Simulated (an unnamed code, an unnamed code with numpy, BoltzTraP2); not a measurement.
# Band extrema and thermoelectric coefficients of BeCdO2 (invented, CuAu-ordered zincblende type), part 2 of 2

How do electrons and holes move in BeCdO2 (invented, CuAu-ordered zincblende type)? Find the band edges, their curvature and the transport coefficients against doping.

unnamed code; DFT PBE, scalar-relativistic, plane waves, PAW.

So far, gap on the ground-state mesh (eV): step 2 (a first look on a coarse mesh) 0.839; step 3 (rough relaxation) 0.933; step 4 (relaxing the structure) 0.928; step 5 (tighter thresholds) 0.928; step 9 (curvature at the band edges) 0.928.

## 10. Transport from the interpolated bands

The bands are interpolated by star functions and summed on a fine mesh. With rigid bands and one relaxation time τ, the Seebeck coefficient is free of τ and the conductivities scale with it.

This step: DFT PBE, scalar-relativistic, plane waves, PAW (unnamed code with numpy post-processing).

This step gave:

| Property | Result |
| --- | --- |
| hole density-of-states mass at 300 K | 4.04 m_e, all valleys |
| electron density-of-states mass at 300 K | 0.233 m_e, all valleys; rough where light |
| gap used | 0.9281 eV |

Rigid bands, constant relaxation time; rows that the mesh does not resolve are left out; y agrees with x. Transport, by row, the first 40 of 46 rows:

| T (K) | doping (cm^-3, + holes) | mu - E_VBM (eV) | S x (uV/K) | S z (uV/K) | sigma/tau x (1/(Ω m s)) | sigma/tau z (1/(Ω m s)) | kappa_e/tau x (W/(m K s)) | kappa_e/tau z (W/(m K s)) | S² sigma/tau x (W/(m K² s)) | S² sigma/tau z (W/(m K² s)) | R_H, B along z (cm³/C) | Lorenz number (1e-8 V²/K²) | conductivity mass (m_e) | minority/majority carriers | mean S with tau ~ 1/DOS (uV/K) |
| --- | --- | --- | --- | --- | --- | --- | --- | --- | --- | --- | --- | --- | --- | --- | --- |
| 300 | -1.00e21 | 1.845 | -11.2 | -13.9 | 4.54e19 | 5.43e19 | 3.31e14 | 3.94e14 | 5.68e9 | 1.05e10 | -0.00625 | 2.43 | 0.583 | 2.10e-32 | -0.5 |
| 300 | -3.00e20 | 1.44 | -19.9 | -23.1 | 2.02e19 | 2.05e19 | 1.48e14 | 1.49e14 | 7.98e9 | 1.10e10 | -0.0209 | 2.43 | 0.416 | 4.40e-25 | -5.2 |
| 300 | -1.00e20 | 1.21 | -35.8 | -40.5 | 8.90e18 | 7.85e18 | 6.33e13 | 5.61e13 | 1.14e10 | 1.29e10 | -0.0627 | 2.37 | 0.33 | 9.60e-21 | -15.2 |
| 300 | -3.00e19 | 1.064 | -72.6 | -78 | 3.24e18 | 2.57e18 | 2.16e13 | 1.75e13 | 1.71e10 | 1.57e10 | -0.209 | 2.24 | 0.28 | 9.10e-18 | -41.8 |
| 300 | -3.00e18 | 0.9387 | -216.6 | -220.7 | 3.72e17 | 2.78e17 | 2.11e12 | 1.64e12 | 1.75e10 | 1.35e10 | -2.09 | 1.92 | 0.248 | 1.20e-14 | -170.8 |
| 300 | -1.00e18 | 0.9043 | -305.5 | -309 | 1.26e17 | 9.35e16 | 6.95e11 | 5.41e11 | 1.17e10 | 8.92e9 | -6.28 | 1.87 | 0.245 | 1.30e-13 | -256.9 |
| 300 | -1.00e17 | 0.842 | -501.1 | -504.3 | 1.26e16 | 9.39e15 | 6.90e10 | 5.37e10 | 3.17e9 | 2.39e9 | -62.8 | 1.84 | 0.244 | 1.50e-11 | -451.2 |
| 300 | 1.00e17 | 0.197 | 870.1 | 865.8 | 1.02e15 | 1.35e15 | 6.21e9 | 7.34e9 | 7.69e8 | 1.01e9 | 308 | 1.95 | 2.5 | 1.50e-11 | 805 |
| 300 | 1.00e18 | 0.1374 | 671.7 | 667.4 | 1.02e16 | 1.35e16 | 6.21e10 | 7.34e10 | 4.58e9 | 6.00e9 | 30.8 | 1.95 | 2.5 | 1.50e-13 | 606.6 |
| 300 | 3.00e18 | 0.1089 | 577.2 | 572.8 | 3.05e16 | 4.04e16 | 1.86e11 | 2.20e11 | 1.01e10 | 1.32e10 | 10.3 | 1.95 | 2.5 | 1.60e-14 | 512.1 |
| 300 | 1.00e19 | 0.0775 | 473.8 | 469.5 | 1.01e17 | 1.34e17 | 6.22e11 | 7.34e11 | 2.28e10 | 2.96e10 | 3.08 | 1.96 | 2.51 | 1.50e-15 | 408.7 |
| 300 | 3.00e19 | 0.0483 | 380.2 | 375.8 | 3.03e17 | 4.02e17 | 1.87e12 | 2.20e12 | 4.38e10 | 5.67e10 | 1.03 | 1.97 | 2.52 | 1.60e-16 | 315.1 |
| 300 | 1.00e20 | 0.0143 | 280.2 | 275.6 | 9.98e17 | 1.32e18 | 6.33e12 | 7.37e12 | 7.84e10 | 1.00e11 | 0.31 | 2.01 | 2.55 | 1.30e-17 | 215 |
| 300 | 3.00e20 | -0.0217 | 196.3 | 190.4 | 2.88e18 | 3.80e18 | 1.95e13 | 2.21e13 | 1.11e11 | 1.38e11 | 0.105 | 2.13 | 2.65 | 1.00e-18 | 129.8 |
| 300 | 1.00e21 | -0.0746 | 128.2 | 114.5 | 8.61e18 | 1.12e19 | 6.79e13 | 7.16e13 | 1.41e11 | 1.46e11 | 0.0324 | 2.44 | 2.98 | 4.00e-20 | 51.2 |
| 600 | -1.00e21 | 1.839 | -22.2 | -26.7 | 4.51e19 | 5.39e19 | 6.53e14 | 7.80e14 | 2.22e10 | 3.84e10 | -0.00629 | 2.41 | 0.587 | 2.80e-16 | -0.8 |
| 600 | -3.00e20 | 1.433 | -39.7 | -47 | 2.00e19 | 2.03e19 | 2.83e14 | 2.90e14 | 3.16e10 | 4.49e10 | -0.021 | 2.37 | 0.42 | 2.50e-12 | -10.5 |
| 600 | -1.00e20 | 1.199 | -71.2 | -80.1 | 8.64e18 | 7.72e18 | 1.15e14 | 1.05e14 | 4.38e10 | 4.95e10 | -0.0633 | 2.24 | 0.338 | 6.70e-10 | -33.3 |
| 600 | -3.00e19 | 1.044 | -132.3 | -141.5 | 3.06e18 | 2.50e18 | 3.68e13 | 3.18e13 | 5.35e10 | 5.02e10 | -0.211 | 2.04 | 0.294 | 4.50e-8 | -86.3 |
| 600 | -1.00e19 | 0.9542 | -209.1 | -217.9 | 1.09e18 | 8.64e17 | 1.23e13 | 1.04e13 | 4.77e10 | 4.10e10 | -0.634 | 1.92 | 0.278 | 7.70e-7 | -158.9 |
| 600 | -3.00e18 | 0.8791 | -305.5 | -314 | 3.36e17 | 2.63e17 | 3.67e12 | 3.09e12 | 3.14e10 | 2.59e10 | -2.11 | 1.86 | 0.271 | 1.10e-5 | -253 |
| 600 | -1.00e18 | 0.8185 | -398 | -406.3 | 1.13e17 | 8.81e16 | 1.22e12 | 1.03e12 | 1.79e10 | 1.45e10 | -6.34 | 1.84 | 0.269 | 1.10e-4 | -344.7 |
| 600 | -1.00e17 | 0.6982 | -592.9 | -600.5 | 1.15e16 | 8.93e15 | 1.44e11 | 1.27e11 | 4.04e9 | 3.22e9 | -62.6 | 2.17 | 0.268 | 0.011 | -540.8 |
| 600 | 1.00e17 | 0.4637 | 754.9 | 797.6 | 9.46e14 | 1.04e15 | 2.71e11 | 2.14e11 | 5.39e8 | 6.60e8 | 120 | 43 | 2.92 | 0.011 | -783.5 |
| 600 | 1.00e18 | 0.3452 | 815.6 | 780.8 | 8.15e15 | 9.32e15 | 1.45e11 | 1.14e11 | 5.42e9 | 5.68e9 | 29.1 | 2.62 | 3.3 | 1.10e-4 | 537 |
| 600 | 3.00e18 | 0.2884 | 723.7 | 688 | 2.44e16 | 2.79e16 | 3.54e11 | 2.81e11 | 1.28e10 | 1.32e10 | 9.78 | 2.15 | 3.3 | 1.20e-5 | 600 |
| 600 | 1.00e19 | 0.226 | 620.4 | 584.6 | 8.13e16 | 9.30e16 | 1.15e12 | 9.12e11 | 3.13e10 | 3.18e10 | 2.94 | 2.09 | 3.31 | 1.10e-6 | 509.4 |
| 600 | 3.00e19 | 0.1689 | 526.3 | 490.3 | 2.44e17 | 2.78e17 | 3.43e12 | 2.72e12 | 6.75e10 | 6.69e10 | 0.978 | 2.09 | 3.31 | 1.20e-7 | 416.3 |
| 600 | 1.00e20 | 0.1055 | 424.5 | 388 | 8.07e17 | 9.18e17 | 1.14e13 | 9.01e12 | 1.45e11 | 1.38e11 | 0.292 | 2.09 | 3.34 | 1.10e-8 | 314.1 |
| 600 | 3.00e20 | 0.0455 | 334.9 | 297.1 | 2.39e18 | 2.68e18 | 3.35e13 | 2.64e13 | 2.68e11 | 2.37e11 | 0.0965 | 2.09 | 3.4 | 1.10e-9 | 223.4 |
| 600 | 1.00e21 | -0.0264 | 246.6 | 205.2 | 7.63e18 | 8.18e18 | 1.05e14 | 8.15e13 | 4.64e11 | 3.45e11 | 0.0278 | 2.07 | 3.61 | 8.30e-11 | 133.1 |
| 900 | -3.00e20 | 1.42 | -59.6 | -69.8 | 1.96e19 | 2.00e19 | 4.01e14 | 4.17e14 | 6.96e10 | 9.75e10 | -0.0213 | 2.29 | 0.428 | 7.10e-8 | -18.1 |
| 900 | -1.00e20 | 1.18 | -103.8 | -115.7 | 8.27e18 | 7.53e18 | 1.55e14 | 1.48e14 | 8.90e10 | 1.01e11 | -0.0641 | 2.12 | 0.351 | 4.70e-6 | -54.5 |
| 900 | -3.00e19 | 1.011 | -178.2 | -190.4 | 2.85e18 | 2.42e18 | 4.89e13 | 4.48e13 | 9.03e10 | 8.75e10 | -0.214 | 1.96 | 0.313 | 1.40e-4 | -124.1 |
| 900 | -1.00e19 | 0.9004 | -261.6 | -273.7 | 1.00e18 | 8.27e17 | 1.67e13 | 1.51e13 | 6.85e10 | 6.20e10 | -0.641 | 1.9 | 0.299 | 0.0017 | -205.6 |
| 900 | -3.00e18 | 0.799 | -357.5 | -369.2 | 3.13e17 | 2.56e17 | 5.95e12 | 5.34e12 | 4.00e10 | 3.49e10 | -2.09 | 2.17 | 0.294 | 0.021 | -302.5 |
| 900 | -1.00e18 | 0.7219 | -426.1 | -436.3 | 1.22e17 | 9.93e16 | 4.37e12 | 3.90e12 | 2.21e10 | 1.89e10 | -5.35 | 4.1 | - | 0.15 | -383.6 |
| 900 | -1.00e17 | 0.6558 | -435 | -438.4 | 5.50e16 | 4.52e16 | 6.30e12 | 5.57e12 | 1.04e10 | 8.68e9 | -11.2 | 13 | - | 0.8 | -456.1 |
| 900 | 1.00e17 | 0.6388 | -414.3 | -413.8 | 4.55e16 | 3.75e16 | 7.30e12 | 6.42e12 | 7.80e9 | 6.42e9 | -13.1 | 18.2 | - | 0.8 | -479.6 |
| 900 | 1.00e18 | 0.5736 | -136.3 | -116 | 2.65e16 | 2.26e16 | 1.17e13 | 9.97e12 | 4.93e8 | 3.04e8 | -15 | 49.2 | - | 0.15 | -559.8 |

Mean of the diagonal. Table of Seebeck coefficient by p-type doping:

| p-type doping (cm^-3) | 300 K (μV/K) | 600 K (μV/K) | 900 K (μV/K) |
| --- | --- | --- | --- |
| 1.0e17 | 869 | 769 | -414 |
| 1.0e18 | 670 | 804 | -130 |
| 3.0e18 | 576 | 712 | 435 |
| 1.0e19 | 472 | 608 | 637 |
| 3.0e19 | 379 | 514 | 579 |
| 1.0e20 | 279 | 412 | 480 |
| 3.0e20 | 194 | 322 | 387 |
| 1.0e21 | 124 | 233 | 289 |

The density of states has structure finer than the step of the table below, so its rows give means over 0.1 eV, whole bins alone (the curve runs from -1.5 to 2.42 eV). Peaks (eV: height): -0.26: 8.96.

Table of density of states by energy, zero at the valence-band maximum; means over each step:

energy (eV), density of states (states/eV/cell) and a bar:
```
     -1.4       2.08 ###########
     -1.3       2.01 ###########
     -1.2       2.03 ###########
     -1.1       2.19 ############
     -1.0       1.99 ###########
     -0.9       1.82 ##########
     -0.8       1.77 ##########
     -0.7       1.55 ########
     -0.6       1.43 ########
     -0.5       1.63 #########
     -0.4       2.61 ##############
     -0.3       5.51 ##############################
     -0.2       4.33 ########################
     -0.1       1.01 ######
      0.0       0.18 #
      0.1       0.00 
      0.2       0.00 
      0.3       0.00 
      0.4       0.00 
      0.5       0.00 
      0.6       0.00 
      0.7       0.00 
      0.8       0.00 
      0.9       0.00 
      1.0       0.01 
      1.1       0.02 
      1.2       0.03 
      1.3       0.04 
      1.4       0.05 
      1.5       0.06 
      1.6       0.07 
      1.7       0.08 
      1.8       0.10 #
      1.9       0.12 #
      2.0       0.14 #
      2.1       0.16 #
      2.2       0.18 #
      2.3       0.21 #
```

The hot, lightly doped rows show conduction by both carriers. Its onset is set by the gap, which a semilocal level does not get right.

Settings: bands on 20×20×12 points, 2845 star functions (5 a point), sums on 108×108×70; no shift of the gap.

The thermal density-of-states mass of electrons, 0.23 mₑ, agrees with 0.22 mₑ from the curvature and the valley count.

## 11. The same bands in BoltzTraP2

BoltzTraP2 reads the same dense bands, as an independent check.

This step: DFT PBE, scalar-relativistic, plane waves, PAW; rigid bands, constant relaxation time (BoltzTraP2 26.3.1).

Started as:

```bash
$ btp2 -vv -n 2 interpolate -m 3 -e -0.1 -E 0.1 boltztrap.boltztrap
$ btp2 -vv -n 2 integrate interpolation.bt2 300:801:250
```

Run time: 2.8 s. Hardware: 2 threads of AMD EPYC 9R45, shared host; peak memory 0.52 GiB; 2.9 s of CPU time.

Resolved: 1.6 or more steps of the interpolation mesh to the thermal or Fermi wavevector, and some 400 points in the thermal shell; interpolated between the rows of .condtens and .halltens to the stated doping; y agrees with x. Transport, by row:

| T (K) | doping (cm^-3, + holes) | mu - E_VBM (eV) | S x (uV/K) | S z (uV/K) | sigma/tau x (1/(Ω m s)) | sigma/tau z (1/(Ω m s)) | kappa_e/tau x (W/(m K s)) | kappa_e/tau z (W/(m K s)) | R_H xyz, B along z (cm³/C) | resolved by the mesh |
| --- | --- | --- | --- | --- | --- | --- | --- | --- | --- | --- |
| 300 | -1.00e21 | 1.844 | -2.1 | -3.7 | 4.67e19 | 4.87e19 | 3.29e14 | 4.00e14 | -0.00612 | no |
| 300 | -3.00e20 | 1.443 | -42.2 | -45.4 | 2.01e19 | 2.16e19 | 1.50e14 | 1.41e14 | -0.0209 | no |
| 300 | -1.00e20 | 1.212 | -53 | -70.1 | 8.12e18 | 8.16e18 | 6.91e13 | 5.11e13 | -0.0682 | no |
| 300 | -3.00e19 | 1.065 | -87.5 | -82.5 | 2.93e18 | 2.79e18 | 2.42e13 | 1.69e13 | -0.231 | no |
| 300 | -1.00e19 | 0.9893 | -122.3 | -140.7 | 1.23e18 | 8.92e17 | 6.88e12 | 5.92e12 | -0.611 | no |
| 300 | -1.00e18 | 0.9046 | -322.4 | -295.7 | 1.20e17 | 1.01e17 | 5.29e11 | 6.13e11 | -6.48 | no |
| 300 | 1.00e18 | 0.1374 | 681.1 | 664.5 | 1.02e16 | 1.38e16 | 5.47e10 | 7.57e10 | 30.2 | yes |
| 300 | 1.00e19 | 0.0775 | 482.8 | 466.7 | 1.02e17 | 1.37e17 | 5.53e11 | 7.60e11 | 3.03 | yes |
| 300 | 3.00e19 | 0.0483 | 388.2 | 373.2 | 3.06e17 | 4.10e17 | 1.68e12 | 2.28e12 | 1.02 | yes |
| 300 | 1.00e20 | 0.0142 | 284.9 | 273.6 | 1.02e18 | 1.34e18 | 5.78e12 | 7.60e12 | 0.309 | yes |
| 300 | 3.00e20 | -0.0217 | 193.6 | 190 | 3.04e18 | 3.84e18 | 1.88e13 | 2.25e13 | 0.107 | yes |
| 300 | 1.00e21 | -0.0745 | 120 | 114.2 | 8.72e18 | 1.13e19 | 7.17e13 | 7.11e13 | 0.0331 | yes |
| 550 | -1.00e21 | 1.84 | -19.8 | -24.9 | 4.56e19 | 5.18e19 | 5.95e14 | 7.54e14 | -0.00622 | yes |
| 550 | -3.00e20 | 1.434 | -40 | -47.5 | 2.02e19 | 2.07e19 | 2.60e14 | 2.58e14 | -0.0208 | no |
| 550 | -1.00e20 | 1.202 | -67.4 | -77.8 | 8.60e18 | 7.86e18 | 1.10e14 | 9.45e13 | -0.0638 | no |
| 550 | -3.00e19 | 1.049 | -127 | -129.6 | 3.06e18 | 2.60e18 | 3.44e13 | 2.95e13 | -0.213 | no |
| 550 | -1.00e19 | 0.9617 | -197.4 | -207 | 1.10e18 | 8.89e17 | 1.17e13 | 9.72e12 | -0.638 | no |
| 550 | -1.00e18 | 0.8349 | -388.1 | -391.2 | 1.14e17 | 9.16e16 | 1.10e12 | 9.92e11 | -6.39 | no |
| 550 | 1.00e18 | 0.3076 | 797.6 | 766.6 | 8.52e15 | 1.00e16 | 1.15e11 | 9.68e10 | 30.3 | yes |
| 550 | 1.00e19 | 0.1983 | 600 | 568.8 | 8.51e16 | 1.00e17 | 1.11e12 | 9.36e11 | 3.03 | yes |
| 550 | 3.00e19 | 0.1459 | 505.9 | 474.6 | 2.55e17 | 2.99e17 | 3.34e12 | 2.80e12 | 1.01 | yes |
| 550 | 1.00e20 | 0.0875 | 404.1 | 372.6 | 8.45e17 | 9.86e17 | 1.11e13 | 9.26e12 | 0.303 | yes |
| 550 | 3.00e20 | 0.0318 | 314.9 | 282.6 | 2.49e18 | 2.87e18 | 3.31e13 | 2.71e13 | 0.101 | yes |
| 550 | 1.00e21 | -0.036 | 229.7 | 192.8 | 7.85e18 | 8.67e18 | 1.05e14 | 8.34e13 | 0.029 | yes |
| 800 | -1.00e21 | 1.834 | -30 | -35.9 | 4.50e19 | 5.28e19 | 8.56e14 | 1.04e15 | -0.0063 | yes |
| 800 | -3.00e20 | 1.425 | -53.4 | -63 | 1.98e19 | 2.02e19 | 3.62e14 | 3.71e14 | -0.0211 | no |
| 800 | -1.00e20 | 1.187 | -93.7 | -104 | 8.40e18 | 7.66e18 | 1.43e14 | 1.34e14 | -0.0639 | no |
| 800 | -3.00e19 | 1.024 | -165.3 | -173.6 | 2.91e18 | 2.49e18 | 4.49e13 | 4.10e13 | -0.214 | no |
| 800 | -1.00e19 | 0.9202 | -246.8 | -255.9 | 1.02e18 | 8.55e17 | 1.52e13 | 1.36e13 | -0.643 | no |
| 800 | -1.00e18 | 0.7498 | -433.7 | -441.1 | 1.08e17 | 8.97e16 | 1.98e12 | 1.81e12 | -6.23 | no |
| 800 | 1.00e18 | 0.5019 | 408.6 | 430.2 | 1.07e16 | 1.01e16 | 4.68e12 | 3.87e12 | -3.71 | yes |
| 800 | 1.00e19 | 0.345 | 667.8 | 623.9 | 7.46e16 | 7.40e16 | 1.81e12 | 1.32e12 | 2.6 | yes |
| 800 | 3.00e19 | 0.2691 | 579.5 | 534.4 | 2.23e17 | 2.21e17 | 3.66e12 | 2.56e12 | 0.885 | yes |
| 800 | 1.00e20 | 0.1853 | 477.3 | 432 | 7.40e17 | 7.30e17 | 1.15e13 | 7.94e12 | 0.265 | yes |
| 800 | 3.00e20 | 0.1075 | 385.1 | 339.4 | 2.20e18 | 2.15e18 | 3.38e13 | 2.32e13 | 0.0874 | yes |
| 800 | 1.00e21 | 0.0179 | 288.8 | 242 | 7.15e18 | 6.72e18 | 1.07e14 | 7.25e13 | 0.0251 | yes |

Where its mesh resolves the carriers it lies within 6 µV/K of the own sums, in the mean over directions.

## 12. Summary of results

* gap: 0.928 eV, direct
* valence-band maximum: Γ
* conduction-band minimum: Γ
* electron masses (mₑ): 0.195, 0.195, 0.286
* hole masses along [100], from the top branch down (mₑ): 27.9, 0.33
* hole masses along [001], from the top branch down (mₑ): 1.71, 1.71
* Seebeck coefficient at 300 K, p-type 1e19 cm⁻³ (x, y, z): 474, 474, 470 µV/K

BeCdO2 (invented, CuAu-ordered zincblende type) has a direct gap of 0.93 eV at this level, from Γ to Γ, with conductivity masses of 0.22 mₑ (from the curvature) for electrons and 2.5 mₑ (thermal average) for holes. The valence top is 2-fold degenerate, so holes have several branches whose masses depend on direction. At 1e20 cm⁻³ and 300 K the power factor over τ is larger for holes, by a factor of 7.2; equal relaxation times are assumed, which favours heavy bands. At low doping and high temperature, carriers excited across this gap cut the Seebeck coefficient and raise the Lorenz number. BoltzTraP2 and the finer own interpolation differ by 5 µV/K in the median over 6 shared points, 6 at most. Between 1e17 and 1e18 cm⁻³ the Seebeck coefficient of holes falls by 198 µV/K, the (k/e) ln 10 = 198 µV/K a decade of a non-degenerate gas. The Lorenz number goes from 1.95 there (1.86 for one parabolic band at constant τ) to 2.44 at 1e21 cm⁻³, near the degenerate limit of 2.44, in 1e-8 V²/K². Semilocal functionals usually give gaps that are too small, and light masses that are too light along with them. Spin–orbit coupling is left out, which can shift and split bands of the heavier elements. The structure was built on a prototype and is not known to exist; its stability against other structures was not tested. Heavy hole masses rest on level differences of a few meV, which the changing plane-wave count disturbs at this cutoff; they can be off by a quarter.

[Launcher and loader lines and one remark on files are left out of these logs.]

[Logs are printed without paths, hosts, clocks, repeated set-up lines and the standing remarks that a program may print on its own settings, such as how far it seeks lower states.]

[Hosts, paths, dates, database ids (printed as entryN), source tags and the programs' standing remarks are cut or masked in the printed files.]
